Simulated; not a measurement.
# CdPbS2 (invented, CuAu-ordered zincblende type): doping and the phonons, part 2 of 3

Aim: how do added electrons or holes change the phonons of CdPbS2 (invented, CuAu-ordered zincblende type)? The cell was relaxed beforehand at this level; its volume lies 18.0 % over that of the starting entry.

DFT PBEsol, scalar-relativistic, plane waves, PAW.

So far: Set-up; Tight relaxation; Self-consistent run, charge -0.4 e/cell; Phonons, charge -0.4 e/cell. The relaxed cell has a = 4.311, c = 6.331 Å (conventional setting).

## Step 5: Self-consistent run, charge -0.16 e/cell

Contents of input.yaml:

```yaml
crystal:
  lattice:
    - [4.3114907807, 0.0, 0.0]
    - [0.0, 4.3114907807, 0.0]
    - [0.0, 0.0, 6.3310129922]
  atoms:
    - { symbol: Cd, position: [0.0, 0.0, 0.0] }
    - { symbol: Pb, position: [0.5, 0.5, 0.5] }
    - { symbol: S, position: [0.0, 0.5, 0.2136100115] }
    - { symbol: S, position: [0.5, 0.0, 0.7863899885] }
total_charge: -0.16
kpoints:
  mp_grid: { grid: [8, 8, 6] }
hamiltonian:
  xc: pbesol
scf:
  occupations: { method: fermi_dirac, width: 0.05 }
  n_extra_bands: 10
output:
  forces: true
  stress: true
  eigenvalues: true
  populations: true
```

Started as:

```bash
$ dft run input.yaml --threads 4 --pin off --max-ram 8192MiB --backend cpu --events-out ev --progress --plain --runs-dir out
```

Numbers of over 12 decimals in the logs are rounded to 6 here.

The program printed:

```text
[...]
Crystal: 4 atoms, lattice volume = 117.687 Å³
Basis set: ecut = 420 eV, 2309 PW (Γ), exchange–correlation on 60×60×90 points (8 copies of the dense FFT grid, shifted against one another)
Bands: 34, of which v1, the nominal top of the filled ones, is band 23 counted from 1 (22 counted from 0)
Symmetry: 8 space group operations
[...]
k-points: 60 of 384 (time reversal used)
[...]
k-point 2: bands = [... 19 lower, 3.6851, 4.5360, 4.5360, 5.7406, 7.5217, 8.6308, 9.5641, 9.8549, ... 7 higher]
  k-point 59: bands = [... 19 lower, 2.9065, 2.9065, 3.3352, 6.2024, 8.7049, 8.7049, 10.6745, 10.9374, ... 7 higher]
--- Löwdin populations: 4 sites ---
  site symbol       q [e]
     0     Cd     18.7702
     1     Pb     13.6084
     2      S      6.7509
     3      S      6.7509
  spilling = 0.006059 (of n_electrons = 46.160000)
[key lines of the parts left out:]
SCF converged after 8 iterations
Free energy (F): -21709.267125 eV
Fermi energy:    7.595647 eV
P = ⅓ Tr σ = 0.1286 GPa (1.286 kbar)
```

Elapsed: 4.6 s, on 4 threads of Intel Xeon Platinum 8488C (Sapphire Rapids), shared host; peak memory 0.66 GiB; 17 s of CPU time.

## Step 6: Phonons, charge -0.16 e/cell

input.yaml, as its differences from that of step 5:

```diff
@@ -19,5 +19,4 @@
 output:
-  forces: true
-  stress: true
   eigenvalues: true
-  populations: true
+phonons:
+  method: dfpt
```

The program printed:

```text
[...]
Crystal: 4 atoms, lattice volume = 117.687 Å³
Basis set: ecut = 420 eV, 2309 PW (Γ), exchange–correlation on 60×60×90 points (8 copies of the dense FFT grid, shifted against one another)
Bands: 34, of which v1, the nominal top of the filled ones, is band 23 counted from 1 (22 counted from 0)
Symmetry: 8 space group operations
k-points: 100 of 384 (irreducible under 4 space group operations, time reversal used)
[...]
k-point 1: bands = [... 19 lower, 3.4751, 4.8489, 4.8489, 5.1219, 7.7531, 8.2907, 9.5605, 9.5605, ... 7 higher]
  k-point 2: bands = [... 19 lower, 3.6851, 4.5360, 4.5360, 5.7405, 7.5217, 8.6308, 9.5641, 9.8549, ... 7 higher]
  k-point 99: bands = [... 19 lower, 2.9064, 2.9064, 3.3352, 6.2024, 8.7048, 8.7048, 10.6745, 10.9374, ... 7 higher]
[...]
ASR residual: 4.495e-5 → 0.000e0 eV/Å²; symmetrization residual: 1.164e-5 eV/Å²
  ASR residual per site (eV/Å²): 4.49e-5 1.76e-5 1.78e-5 1.78e-5
[...]
[key lines of the parts left out:]
SCF converged after 11 iterations
Free energy (F): -21709.267125 eV
Fermi energy:    7.595622 eV
```

Elapsed: 44 s, on 4 threads; peak memory 1.5 GiB.

## Step 7: Ground state, charge -0.04 e/cell

input.yaml, as its differences from that of step 6:

```diff
@@ -10,3 +10,3 @@
     - { symbol: S, position: [0.5, 0.0, 0.7863899885] }
-total_charge: -0.16
+total_charge: -0.04
 kpoints:
@@ -19,4 +19,5 @@
 output:
+  forces: true
+  stress: true
   eigenvalues: true
-phonons:
-  method: dfpt
+  populations: true
```

The program printed:

```text
[...]
Crystal: 4 atoms, lattice volume = 117.687 Å³
Basis set: ecut = 420 eV, 2309 PW (Γ), exchange–correlation on 60×60×90 points (8 copies of the dense FFT grid, shifted against one another)
Bands: 34, of which v1, the nominal top of the filled ones, is band 23 counted from 1 (22 counted from 0)
Symmetry: 8 space group operations
[...]
k-points: 60 of 384 (time reversal used)
[...]
k-point 2: bands = [... 19 lower, 3.7092, 4.5569, 4.5569, 5.7590, 7.5618, 8.6723, 9.6060, 9.8681, ... 7 higher]
  k-point 59: bands = [... 19 lower, 2.9299, 2.9299, 3.3626, 6.2222, 8.7373, 8.7373, 10.6971, 10.9854, ... 7 higher]
--- Löwdin populations: 4 sites ---
  site symbol       q [e]
     0     Cd     18.7556
     1     Pb     13.5407
     2      S      6.7389
     3      S      6.7389
  spilling = 0.005774 (of n_electrons = 46.040000)
[key lines of the parts left out:]
SCF converged after 8 iterations
Free energy (F): -21710.171313 eV
Fermi energy:    7.440660 eV
P = ⅓ Tr σ = 0.0383 GPa (0.383 kbar)
```

Run time: 4.2 s. Hardware: 4 threads; peak memory 0.66 GiB.

## Step 8: Phonons, charge -0.04 e/cell

input.yaml, as its differences from that of step 7:

```diff
@@ -19,5 +19,4 @@
 output:
-  forces: true
-  stress: true
   eigenvalues: true
-  populations: true
+phonons:
+  method: dfpt
```

The program printed:

```text
[...]
Crystal: 4 atoms, lattice volume = 117.687 Å³
Basis set: ecut = 420 eV, 2309 PW (Γ), exchange–correlation on 60×60×90 points (8 copies of the dense FFT grid, shifted against one another)
Bands: 34, of which v1, the nominal top of the filled ones, is band 23 counted from 1 (22 counted from 0)
Symmetry: 8 space group operations
k-points: 100 of 384 (irreducible under 4 space group operations, time reversal used)
[...]
k-point 1: bands = [... 19 lower, 3.4990, 4.8701, 4.8701, 5.1418, 7.7953, 8.3313, 9.5743, 9.5743, ... 7 higher]
  k-point 2: bands = [... 19 lower, 3.7091, 4.5569, 4.5569, 5.7589, 7.5617, 8.6722, 9.6060, 9.8681, ... 7 higher]
  k-point 99: bands = [... 19 lower, 2.9299, 2.9299, 3.3626, 6.2221, 8.7373, 8.7373, 10.6971, 10.9854, ... 7 higher]
[...]
ASR residual: 4.079e-5 → 0.000e0 eV/Å²; symmetrization residual: 1.249e-5 eV/Å²
  ASR residual per site (eV/Å²): 2.53e-5 3.78e-5 4.08e-5 4.08e-5
[...]
[key lines of the parts left out:]
SCF converged after 13 iterations
Free energy (F): -21710.171313 eV
Fermi energy:    7.440640 eV
```

The job ended after 45 s (4 threads; peak memory 1.5 GiB; 2.8 min of CPU time).

## Step 9: Ground state, charge 0 e/cell

input.yaml, as its differences from that of step 8:

```diff
@@ -10,3 +10,2 @@
     - { symbol: S, position: [0.5, 0.0, 0.7863899885] }
-total_charge: -0.04
 kpoints:
@@ -19,4 +18,5 @@
 output:
+  forces: true
+  stress: true
   eigenvalues: true
-phonons:
-  method: dfpt
+  populations: true
```

The program printed:

```text
[...]
Crystal: 4 atoms, lattice volume = 117.687 Å³
Basis set: ecut = 420 eV, 2309 PW (Γ), exchange–correlation on 60×60×90 points (8 copies of the dense FFT grid, shifted against one another)
Bands: 33, of which v1, the nominal top of the filled ones, is band 23 counted from 1 (22 counted from 0)
Symmetry: 8 space group operations
[...]
k-points: 60 of 384 (time reversal used)
[...]
k-point 2: bands = [... 19 lower, 3.7173, 4.5638, 4.5638, 5.7654, 7.5757, 8.6858, 9.6195, 9.8734, ... 6 higher]
  k-point 59: bands = [... 19 lower, 2.9380, 2.9380, 3.3712, 6.2294, 8.7489, 8.7489, 10.7036, 11.0009, ... 6 higher]
--- Löwdin populations: 4 sites ---
  site symbol       q [e]
     0     Cd     18.7488
     1     Pb     13.5187
     2      S      6.7352
     3      S      6.7352
  spilling = 0.005699 (of n_electrons = 46.000000)
[key lines of the parts left out:]
SCF converged after 7 iterations
Free energy (F): -21710.465073 eV
Fermi energy:    6.746522 eV
P = ⅓ Tr σ = -0.0016 GPa (-0.016 kbar)
```

It took 3.8 s on 4 threads; peak memory 0.64 GiB; 14 s of CPU time.

At this level the gap is 1.05 eV on the k-mesh of the self-consistent run, which can miss the band edges.

## Step 10: Phonons, charge 0 e/cell

input.yaml, as its differences from that of step 9:

```diff
@@ -18,5 +18,4 @@
 output:
-  forces: true
-  stress: true
   eigenvalues: true
-  populations: true
+phonons:
+  method: dfpt
```

The program printed:

```text
[...]
Crystal: 4 atoms, lattice volume = 117.687 Å³
Basis set: ecut = 420 eV, 2309 PW (Γ), exchange–correlation on 60×60×90 points (8 copies of the dense FFT grid, shifted against one another)
Bands: 33, of which v1, the nominal top of the filled ones, is band 23 counted from 1 (22 counted from 0)
Symmetry: 8 space group operations
k-points: 100 of 384 (irreducible under 4 space group operations, time reversal used)
[...]
k-point 1: bands = [... 19 lower, 3.5071, 4.8770, 4.8770, 5.1486, 7.8098, 8.3448, 9.5798, 9.5798, ... 6 higher]
  k-point 2: bands = [... 19 lower, 3.7173, 4.5638, 4.5638, 5.7654, 7.5756, 8.6858, 9.6194, 9.8734, ... 6 higher]
  k-point 99: bands = [... 19 lower, 2.9380, 2.9380, 3.3712, 6.2294, 8.7488, 8.7488, 10.7036, 11.0008, ... 6 higher]
[...]
ASR residual: 5.406e-5 → 0.000e0 eV/Å²; symmetrization residual: 1.612e-5 eV/Å²
  ASR residual per site (eV/Å²): 2.62e-5 8.87e-6 5.41e-5 5.41e-5
[...]
[key lines of the parts left out:]
SCF converged after 10 iterations
Free energy (F): -21710.465073 eV
Fermi energy:    6.746528 eV
```

It took 41 s on 4 threads; peak memory 1.5 GiB; 2.5 min of CPU time.

## Step 11: Ground state, charge 0.04 e/cell

input.yaml, as its differences from that of step 10:

```diff
@@ -10,2 +10,3 @@
     - { symbol: S, position: [0.5, 0.0, 0.7863899885] }
+total_charge: 0.04
 kpoints:
@@ -18,4 +19,5 @@
 output:
+  forces: true
+  stress: true
   eigenvalues: true
-phonons:
-  method: dfpt
+  populations: true
```

The program printed:

```text
[...]
Crystal: 4 atoms, lattice volume = 117.687 Å³
Basis set: ecut = 420 eV, 2309 PW (Γ), exchange–correlation on 60×60×90 points (8 copies of the dense FFT grid, shifted against one another)
Bands: 33, of which v1, the nominal top of the filled ones, is band 23 counted from 1 (22 counted from 0)
Symmetry: 8 space group operations
[...]
k-points: 60 of 384 (time reversal used)
[...]
k-point 2: bands = [... 19 lower, 3.7087, 4.5558, 4.5558, 5.7568, 7.5784, 8.6926, 9.6278, 9.8726, ... 6 higher]
  k-point 59: bands = [... 19 lower, 2.9344, 2.9344, 3.3713, 6.2141, 8.7521, 8.7521, 10.7037, 11.0085, ... 6 higher]
--- Löwdin populations: 4 sites ---
  site symbol       q [e]
     0     Cd     18.7462
     1     Pb     13.5058
     2      S      6.7241
     3      S      6.7241
  spilling = 0.005653 (of n_electrons = 45.960000)
[key lines of the parts left out:]
SCF converged after 8 iterations
Free energy (F): -21710.712153 eV
Fermi energy:    6.106187 eV
P = ⅓ Tr σ = -0.0950 GPa (-0.950 kbar)
```

Elapsed: 4.1 s, on 4 threads; peak memory 0.65 GiB.

## Step 12: Phonons, charge 0.04 e/cell

input.yaml, as its differences from that of step 11:

```diff
@@ -19,5 +19,4 @@
 output:
-  forces: true
-  stress: true
   eigenvalues: true
-  populations: true
+phonons:
+  method: dfpt
```

The program printed:

```text
[...]
Crystal: 4 atoms, lattice volume = 117.687 Å³
Basis set: ecut = 420 eV, 2309 PW (Γ), exchange–correlation on 60×60×90 points (8 copies of the dense FFT grid, shifted against one another)
Bands: 33, of which v1, the nominal top of the filled ones, is band 23 counted from 1 (22 counted from 0)
Symmetry: 8 space group operations
k-points: 100 of 384 (irreducible under 4 space group operations, time reversal used)
[...]
k-point 1: bands = [... 19 lower, 3.4994, 4.8674, 4.8674, 5.1406, 7.8143, 8.3514, 9.5804, 9.5804, ... 6 higher]
  k-point 2: bands = [... 19 lower, 3.7088, 4.5558, 4.5558, 5.7569, 7.5785, 8.6927, 9.6278, 9.8726, ... 6 higher]
  k-point 99: bands = [... 19 lower, 2.9344, 2.9344, 3.3713, 6.2142, 8.7521, 8.7521, 10.7038, 11.0085, ... 6 higher]
[...]
ASR residual: 7.315e-5 → 0.000e0 eV/Å²; symmetrization residual: 1.616e-5 eV/Å²
  ASR residual per site (eV/Å²): 2.26e-5 7.32e-5 3.84e-5 3.84e-5
[...]
[key lines of the parts left out:]
SCF converged after 12 iterations
Free energy (F): -21710.712153 eV
Fermi energy:    6.106243 eV
```

Wall time 43 s (4 threads); peak memory 1.5 GiB; 2.7 min of CPU time.

## Step 13: Self-consistent run, charge 0.16 e/cell

input.yaml, as its differences from that of step 12:

```diff
@@ -10,3 +10,3 @@
     - { symbol: S, position: [0.5, 0.0, 0.7863899885] }
-total_charge: 0.04
+total_charge: 0.16
 kpoints:
@@ -19,4 +19,5 @@
 output:
+  forces: true
+  stress: true
   eigenvalues: true
-phonons:
-  method: dfpt
+  populations: true
```

The program printed:

```text
[...]
Crystal: 4 atoms, lattice volume = 117.687 Å³
Basis set: ecut = 420 eV, 2309 PW (Γ), exchange–correlation on 60×60×90 points (8 copies of the dense FFT grid, shifted against one another)
Bands: 33, of which v1, the nominal top of the filled ones, is band 23 counted from 1 (22 counted from 0)
Symmetry: 8 space group operations
[...]
k-points: 60 of 384 (time reversal used)
[...]
k-point 2: bands = [... 19 lower, 3.6841, 4.5327, 4.5327, 5.7298, 7.5880, 8.7127, 9.6533, 9.8713, ... 6 higher]
  k-point 59: bands = [... 19 lower, 2.9221, 2.9221, 3.3708, 6.1714, 8.7620, 8.7620, 10.7026, 11.0314, ... 6 higher]
--- Löwdin populations: 4 sites ---
  site symbol       q [e]
     0     Cd     18.7384
     1     Pb     13.4673
     2      S      6.6908
     3      S      6.6908
  spilling = 0.005515 (of n_electrons = 45.840000)
[key lines of the parts left out:]
SCF converged after 7 iterations
Free energy (F): -21711.435321 eV
Fermi energy:    5.965873 eV
P = ⅓ Tr σ = -0.3645 GPa (-3.645 kbar)
```

Elapsed: 4.4 s, on 4 threads; peak memory 0.65 GiB.

(Continued in part 3 of 3.)

[Launcher and loader lines and one remark on files are left out of these logs.]

[Logs are printed without paths, hosts, clocks, repeated set-up lines and the standing remarks that a program may print on its own settings, such as how far it seeks lower states.]

[Hosts, paths, dates, database ids (printed as entryN), source tags and the programs' standing remarks are cut or masked in the printed files.]
